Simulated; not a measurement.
# Resistivity from frozen vibrations: Fe(100) with 4 thermally displaced layers, 2x2, part 3 of 3

Aim: the resistivity of Fe at 80 K from frozen thermal displacements between perfect leads. The measured value for the pure metal at this temperature is 0.693 µΩ cm (CRC Handbook of Chemistry and Physics, 84th ed., 2003, Electrical Resistivity of Pure Metals).

unnamed code; plane-wave DFT, PBE, PAW files, collinear spin; ballistic transport by layer matching (Landauer), zero bias; PAW set soft_1.

So far. Step 3 (With 8 displaced layers): Nearest the Fermi level spin up passes 7.21 of 7.97 channels of the lower lead and spin down 3.23 of 3.59.

## Step 4: With 12 displaced layers

Each atom of 12 layers is moved at random, by amounts drawn from a normal law 0.0406 Å wide in each direction from the Debye model (470 K) at 80 K. A fresh draw is used; the growth of the resistance with length is what counts.

System of this step: Fe(100) with 12 thermally displaced layers, 2x2. The cell holds 88 atoms: 88 Fe. Its edges and angles: a = 5.733 Å, b = 5.733 Å, c = 31.531 Å, α = 90.0°, β = 90.0°, γ = 90.0°. It derives from Fe. Regions: lead, 40 atoms (40 Fe); scattering region, 48 atoms (48 Fe). The structure is stacked along c, and the current runs across the ab planes.

The input, input.yaml:

```yaml
crystal:
  lattice:
    - [5.733, 0.0, 0.0]
    - [0.0, 5.733, 0.0]
    - [0.0, 0.0, 31.5315]
  atoms:
    - { symbol: Fe, position: [0.0, 0.0, 0.0227272727], spin: 3.0 }
    - { symbol: Fe, position: [0.0, 0.5, 0.0227272727], spin: 3.0 }
    - { symbol: Fe, position: [0.5, 0.0, 0.0227272727], spin: 3.0 }
    - { symbol: Fe, position: [0.5, 0.5, 0.0227272727], spin: 3.0 }
    - { symbol: Fe, position: [0.25, 0.25, 0.0681818182], spin: 3.0 }
    - { symbol: Fe, position: [0.25, 0.75, 0.0681818182], spin: 3.0 }
    - { symbol: Fe, position: [0.75, 0.25, 0.0681818182], spin: 3.0 }
    - { symbol: Fe, position: [0.75, 0.75, 0.0681818182], spin: 3.0 }
    - { symbol: Fe, position: [0.0, 0.0, 0.1136363636], spin: 3.0 }
    - { symbol: Fe, position: [0.0, 0.5, 0.1136363636], spin: 3.0 }
    - { symbol: Fe, position: [0.5, 0.0, 0.1136363636], spin: 3.0 }
    - { symbol: Fe, position: [0.5, 0.5, 0.1136363636], spin: 3.0 }
    - { symbol: Fe, position: [0.25, 0.25, 0.1590909091], spin: 3.0 }
    - { symbol: Fe, position: [0.25, 0.75, 0.1590909091], spin: 3.0 }
    - { symbol: Fe, position: [0.75, 0.25, 0.1590909091], spin: 3.0 }
    - { symbol: Fe, position: [0.75, 0.75, 0.1590909091], spin: 3.0 }
    - { symbol: Fe, position: [0.0, 0.0, 0.2045454545], spin: 3.0 }
    - { symbol: Fe, position: [0.0, 0.5, 0.2045454545], spin: 3.0 }
    - { symbol: Fe, position: [0.5, 0.0, 0.2045454545], spin: 3.0 }
    - { symbol: Fe, position: [0.5, 0.5, 0.2045454545], spin: 3.0 }
    - { symbol: Fe, position: [0.2522612642, 0.2474591055, 0.2475522807], spin: 3.0 }
    - { symbol: Fe, position: [0.249228948, 0.7443100527, 0.251390349], spin: 3.0 }
    - { symbol: Fe, position: [0.7479557035, 0.2505909563, 0.2489064166], spin: 3.0 }
    - { symbol: Fe, position: [0.7463850942, 0.7499183527, 0.2480880764], spin: 3.0 }
    - { symbol: Fe, position: [0.0021286732, 0.999249071, 0.2939283279], spin: 3.0 }
    - { symbol: Fe, position: [0.9830219263, 0.5036321064, 0.2950715056], spin: 3.0 }
    - { symbol: Fe, position: [0.4962478531, 0.9983281646, 0.2977926505], spin: 3.0 }
    - { symbol: Fe, position: [0.4996474385, 0.5006132133, 0.2935404366], spin: 3.0 }
    - { symbol: Fe, position: [0.2616621886, 0.2564952736, 0.3422824126], spin: 3.0 }
    - { symbol: Fe, position: [0.2503374948, 0.7564893751, 0.3413865609], spin: 3.0 }
    - { symbol: Fe, position: [0.7543410169, 0.2489225636, 0.3390119533], spin: 3.0 }
    - { symbol: Fe, position: [0.7572836817, 0.7363016274, 0.3406002527], spin: 3.0 }
    - { symbol: Fe, position: [0.9985521015, 0.9926171655, 0.3871528273], spin: 3.0 }
    - { symbol: Fe, position: [0.9985817839, 0.49690723, 0.3870327587], spin: 3.0 }
    - { symbol: Fe, position: [0.4966261016, 0.0098331587, 0.3868160172], spin: 3.0 }
    - { symbol: Fe, position: [0.4966420023, 0.4862357511, 0.3846803416], spin: 3.0 }
    - { symbol: Fe, position: [0.2576941207, 0.2496417531, 0.431453753], spin: 3.0 }
    - { symbol: Fe, position: [0.2616332519, 0.7409196001, 0.4310643433], spin: 3.0 }
    - { symbol: Fe, position: [0.7466543581, 0.254150922, 0.4309641022], spin: 3.0 }
    - { symbol: Fe, position: [0.7456573636, 0.7386364893, 0.4327569752], spin: 3.0 }
    - { symbol: Fe, position: [0.005706991, 0.9966275337, 0.4774829728], spin: 3.0 }
    - { symbol: Fe, position: [0.9908488281, 0.4966598412, 0.4790463781], spin: 3.0 }
    - { symbol: Fe, position: [0.5009608935, 0.0163560103, 0.47625948], spin: 3.0 }
    - { symbol: Fe, position: [0.5041080713, 0.4986159341, 0.4780010285], spin: 3.0 }
    - { symbol: Fe, position: [0.2499489478, 0.2460270485, 0.5216105064], spin: 3.0 }
    - { symbol: Fe, position: [0.2717057311, 0.7494524426, 0.5201314968], spin: 3.0 }
    - { symbol: Fe, position: [0.7454082904, 0.2548001212, 0.5220836791], spin: 3.0 }
    - { symbol: Fe, position: [0.7596311564, 0.7570963883, 0.5225311877], spin: 3.0 }
    - { symbol: Fe, position: [0.9966569897, 0.9928866017, 0.5672808454], spin: 3.0 }
    - { symbol: Fe, position: [0.9895710162, 0.5085264151, 0.5702293133], spin: 3.0 }
    - { symbol: Fe, position: [0.4911072836, 0.9916343817, 0.5659054508], spin: 3.0 }
    - { symbol: Fe, position: [0.4931764807, 0.4780089682, 0.5667115162], spin: 3.0 }
    - { symbol: Fe, position: [0.2591813958, 0.2475528424, 0.6147363549], spin: 3.0 }
    - { symbol: Fe, position: [0.2465383875, 0.7624644857, 0.6138927901], spin: 3.0 }
    - { symbol: Fe, position: [0.7472956492, 0.2680696561, 0.6132187147], spin: 3.0 }
    - { symbol: Fe, position: [0.7413544592, 0.7514294037, 0.6135863765], spin: 3.0 }
    - { symbol: Fe, position: [0.0075489487, 0.9934753756, 0.6601267129], spin: 3.0 }
    - { symbol: Fe, position: [0.006036956, 0.4952731679, 0.6593010311], spin: 3.0 }
    - { symbol: Fe, position: [0.4941187663, 0.0166069371, 0.658184565], spin: 3.0 }
    - { symbol: Fe, position: [0.4967925003, 0.4924544957, 0.6586453937], spin: 3.0 }
    - { symbol: Fe, position: [0.2499584012, 0.2554354941, 0.7037596572], spin: 3.0 }
    - { symbol: Fe, position: [0.24868483, 0.739972091, 0.703480451], spin: 3.0 }
    - { symbol: Fe, position: [0.7695094916, 0.2573713875, 0.7035396325], spin: 3.0 }
    - { symbol: Fe, position: [0.7405320166, 0.7430934492, 0.7045175348], spin: 3.0 }
    - { symbol: Fe, position: [0.0002458523, 0.9947303661, 0.7483439658], spin: 3.0 }
    - { symbol: Fe, position: [0.0100696006, 0.5031976665, 0.749517869], spin: 3.0 }
    - { symbol: Fe, position: [0.4984378488, 0.9962512368, 0.7462208237], spin: 3.0 }
    - { symbol: Fe, position: [0.5008188175, 0.4924211772, 0.7487093794], spin: 3.0 }
    - { symbol: Fe, position: [0.25, 0.25, 0.7954545455], spin: 3.0 }
    - { symbol: Fe, position: [0.25, 0.75, 0.7954545455], spin: 3.0 }
    - { symbol: Fe, position: [0.75, 0.25, 0.7954545455], spin: 3.0 }
    - { symbol: Fe, position: [0.75, 0.75, 0.7954545455], spin: 3.0 }
    - { symbol: Fe, position: [0.0, 0.0, 0.8409090909], spin: 3.0 }
    - { symbol: Fe, position: [0.0, 0.5, 0.8409090909], spin: 3.0 }
    - { symbol: Fe, position: [0.5, 0.0, 0.8409090909], spin: 3.0 }
    - { symbol: Fe, position: [0.5, 0.5, 0.8409090909], spin: 3.0 }
    - { symbol: Fe, position: [0.25, 0.25, 0.8863636364], spin: 3.0 }
    - { symbol: Fe, position: [0.25, 0.75, 0.8863636364], spin: 3.0 }
    - { symbol: Fe, position: [0.75, 0.25, 0.8863636364], spin: 3.0 }
    - { symbol: Fe, position: [0.75, 0.75, 0.8863636364], spin: 3.0 }
    - { symbol: Fe, position: [0.0, 0.0, 0.9318181818], spin: 3.0 }
    - { symbol: Fe, position: [0.0, 0.5, 0.9318181818], spin: 3.0 }
    - { symbol: Fe, position: [0.5, 0.0, 0.9318181818], spin: 3.0 }
    - { symbol: Fe, position: [0.5, 0.5, 0.9318181818], spin: 3.0 }
    - { symbol: Fe, position: [0.25, 0.25, 0.9772727273], spin: 3.0 }
    - { symbol: Fe, position: [0.25, 0.75, 0.9772727273], spin: 3.0 }
    - { symbol: Fe, position: [0.75, 0.25, 0.9772727273], spin: 3.0 }
    - { symbol: Fe, position: [0.75, 0.75, 0.9772727273], spin: 3.0 }
magnetization:
  spin_polarized: true
kpoints:
  mp_grid: { grid: [4, 4, 1] }
hamiltonian:
  xc: pbe
  pseudopotentials: { kind: paw, paw: { folder: soft_1 } }
scf:
  occupations: { method: fermi_dirac, width: 0.1 }
output:
  transmission: { leads: [[0, 4]], kmesh: [8, 8], e_range: [-0.05, 0.05], de: 0.05 }
  write_potential: true
  write_density: true
  volumetric_format: npy
```

Launch:

```
dft run input.yaml --threads 4 --pin off --max-ram 15360MiB --backend cpu --events-out ev --progress --plain --runs-dir out
```

Numbers of over 12 decimals in the logs are rounded to 6 here.

Output:

```text
[...]
Crystal: 88 atoms, lattice volume = 1036.355 Å³
Basis set: ecut = 420 eV, 20349 PW (Γ)
Bands: 1004, of which v1, the nominal top of the filled ones, is band 704 counted from 1 (703 counted from 0)
Symmetry: 1 space group operations
[...]
k-points: 10 of 16 (time reversal used)
[...]
Starting moments: Σ|m| = 264 μB on 88 of 88 sites
[...]
iter 1 solved again at ethr=1.67e-3 eV; its pass at ethr=3.10e-3 eV (dr2=2.34e1 eV) is discarded
[...]
SCF iter   2: F=—  HF=-394271.294951 eV  |F-HF|=—  |Δ(HF+E_count)|=    6.76e0  Δρ=4.14e-2 (↑4.14e-2 ↓3.04e-2)  dr2=9.21e0  dr2_m=1.02e1  M=212.241 μB ∫|m|=215.861 μB  β_m=0.30  ethr=1.67e-3  ⟨swp⟩=2.6  Hψ=24977  notcnv=0  defer=2624
spin-set hold released at iteration 2 (site moments show no strong build): the magnetisation degrees of freedom join the quasi-Newton model from the next iteration; the mixer history was kept
SCF iter   3: F=—  HF=-394275.899189 eV  |F-HF|=—  |Δ(HF+E_count)|=    4.60e0  Δρ=2.94e-2 (↑2.94e-2 ↓2.81e-2)  dr2=1.23e1  dr2_m=6.03e0  M=209.365 μB ∫|m|=214.660 μB  β_m=0.08  ethr=6.54e-4  ⟨swp⟩=2.2  Hψ=25105  notcnv=0  defer=3064
[...]
SCF iter  32: F=-394282.185899 eV  HF=-394282.185899 eV  |F-HF|=7.23e-8  |Δ(HF+E_count)|=   7.39e-9  Δρ=1.63e-6 (↑8.38e-7 ↓1.63e-6)  dr2=7.61e-8  dr2_m=3.46e-9  M=194.350 μB ∫|m|=205.847 μB  ethr=7.10e-12  ⟨swp⟩=42.0  Hψ=69696  notcnv=0
SCF 1 converged in 32 iterations: F = -394282.185899 eV  dr2 = 7.61e-8
[...]
transmission: 272 of 2720 steps passed
transmission: 544 of 2720 steps passed
[...]
transmission: 2720 of 2720 steps passed
[...]
SCF converged after 32 iterations
Magnetization: 194.3496 μB (801.1748 up, 606.8252 down)
Absolute magnetization: 205.8618 μB (∫|ρ↑−ρ↓|, with the PAW one-centre terms)
[...]
Per-site moments (μB) at R_I (Å): [(2.269483, 1.024016), (2.267432, 1.024016), (2.266900, 1.024016), (2.269362, 1.024016), (2.271798, 1.024016), (2.269450, 1.024016), (2.271565, 1.024016), (2.270915, 1.024016), (2.274459, 1.024016), (2.272818, 1.024016), (2.268195, 1.024016), (2.271261, 1.024016), (2.279223, 1.024016), (2.274216, 1.024016), (2.276393, 1.024016), (2.273947, 1.024016), (2.246691, 1.005614), (2.227010,  [...]
Free energy (F): -394282.185899 eV
[...]
Internal energy: -394279.397817 eV  (E = F + TS)
E sigma→0 (E₀):  -394280.791858 eV
Entropy (-TS):   -2.788083 eV (-31.683 meV/atom)
Fermi energy:    17.627748 eV
[...]
--- Band table (eV; the first three rows and the last of 20) ---
  k-point 0 ↑: bands = [... 700 lower, 16.7047, 16.7098, 16.7101, 16.7135, 16.7152, 16.7201, 16.7235, 16.7244, ... 296 higher]
  k-point 1 ↑: bands = [... 700 lower, 16.6605, 16.6712, 16.6765, 16.6867, 16.6905, 16.7044, 16.7078, 16.7127, ... 296 higher]
  k-point 2 ↑: bands = [... 700 lower, 16.6406, 16.6417, 16.6448, 16.6490, 16.6526, 16.6578, 16.6664, 16.6680, ... 296 higher]
  k-point 9 ↓: bands = [... 700 lower, 19.1885, 19.1973, 19.2037, 19.2098, 19.2176, 19.2193, 19.2294, 19.2322, ... 296 higher]
--- Transmission ---
  basis      : 293 plane waves across, 40 finite elements along
  points     : 34, standing for a mesh of 8 x 8
[...]
channels       : 7.968750e0 up, 3.593750e0 down
[...]
junction   : crystal 0 to crystal 0, 0.00 to 28.67 Å
    transmission   : 6.497445e0 up, 3.035456e0 down
[...]
```

It took 90 min on 4 threads of Intel Xeon Platinum 8259CL at 2.50GHz (Skylake/Cascade Lake), shared host; peak memory 11 GiB; 5.6 h of CPU time.

Numbers from this step:

```
free energy                  : -394282.1859 eV
energy at zero smearing      : -394280.7919 eV
Fermi energy                 : 17.63 eV
magnetization                : 194.3 μB
absolute magnetization       : 205.9 μB
transmission, spin up        : 6.497
transmission, spin down      : 3.035
step of the lead's potential : 44.8 meV
```

Per spin. Table of transmission, zone mean by energy, zero at the Fermi level:

```
energy (eV)  T up  T down
    -0.0500  6.35    3.15
     0.0000  6.50    3.04
     0.0500  6.30    2.95
```

Nearest the Fermi level spin up passes 6.50 of 7.97 channels of the lower lead and spin down 3.04 of 3.59.

## Step 5: Resistance against length

This step: plane-wave DFT, PBE, PAW files, collinear spin; ballistic transport by layer matching (Landauer), zero bias; resistivity from the slope of the area resistance; PAW set soft_1.

This step gave:

- resistivity: 9.821 µΩ cm
- intercept: -0.01617 fΩ m²
- scatter about the fit: 0.008960 fΩ m²

Resistance, by row:

```
run  length (Å)      T  channels N  RA (fΩ m²)  RA, spin up  RA, spin down
 n4       5.733  10.76       11.44     0.04647      0.07307         0.1276
 n8       11.47  10.28       11.44     0.08376       0.1199         0.2781
n12        17.2  9.431       11.48      0.1591       0.2503         0.4364
```

Area resistance against length of the displaced region:

```
length of the displaced region (Å)  area resistance (fΩ m²)
                              5.73                   0.0465
                             11.47                   0.0838
                             17.20                    0.159
```

The area resistance goes from 0.046 to 0.16 fΩ m² between 5.7 and 17.2 Å, a slope of 9.8 µΩ cm.

By hand from the end points: (0.1591 − 0.04647) fΩ m² / (17.20 − 5.73) Å = 9.8 µΩ cm, since 1 fΩ m² per Å is 1000 µΩ cm.

## Step 6: What came out

| Item | Value |
| --- | --- |
| resistivity from the slope | 9.82 µΩ cm |
| area resistance over 5.73 Å | 0.0465 fΩ m² |
| area resistance over 11.5 Å | 0.0838 fΩ m² |
| area resistance over 17.2 Å | 0.159 fΩ m² |

The slope gives 9.8 µΩ cm. The points scatter by 0.0090 fΩ m² about the line, with one random draw a length in a 2x2 cell, so the slope is a rough value. The mean square of the displacements drawn is 0.78, 0.99 and 1.2 of the nominal one at the three lengths; with each resistance scaled back by that, the slope is 6.6 µΩ cm, the value used below. Read with a model of isotropic scattering on a spherical Fermi surface and the lead's 1.3×10¹⁵ S/m², this slope means a mean free path near 98 Å; over these lengths the model's slope is 1.16 times its bulk resistivity, which would be 5.7 µΩ cm. This far under the Debye temperature the model doesn't describe a real metal: frozen displacements count zero-point motion as scattering and turn electrons through all angles, while in the metal the short-wave phonons freeze out. Spin disorder, a large part of this metal's resistivity when warm, is absent. The measured value is 0.693 µΩ cm (CRC Handbook of Chemistry and Physics, 84th ed., 2003, Electrical Resistivity of Pure Metals); the scaled slope is 9.5 times that and the corrected value 8.2: clearly high. One magnetic start was tried, and the two spins conduct in parallel without mixing. A lead's potential steps by up to 45 meV from period to period, which the log calls too much, so longer leads could move the result.

[Logs are printed without paths, hosts, clocks, repeated set-up lines and the standing remarks that a program may print on its own settings, such as how far it seeks lower states.]

[Hosts, paths, dates, database ids (printed as entryN), source tags and the programs' standing remarks are cut or masked in the printed files.]
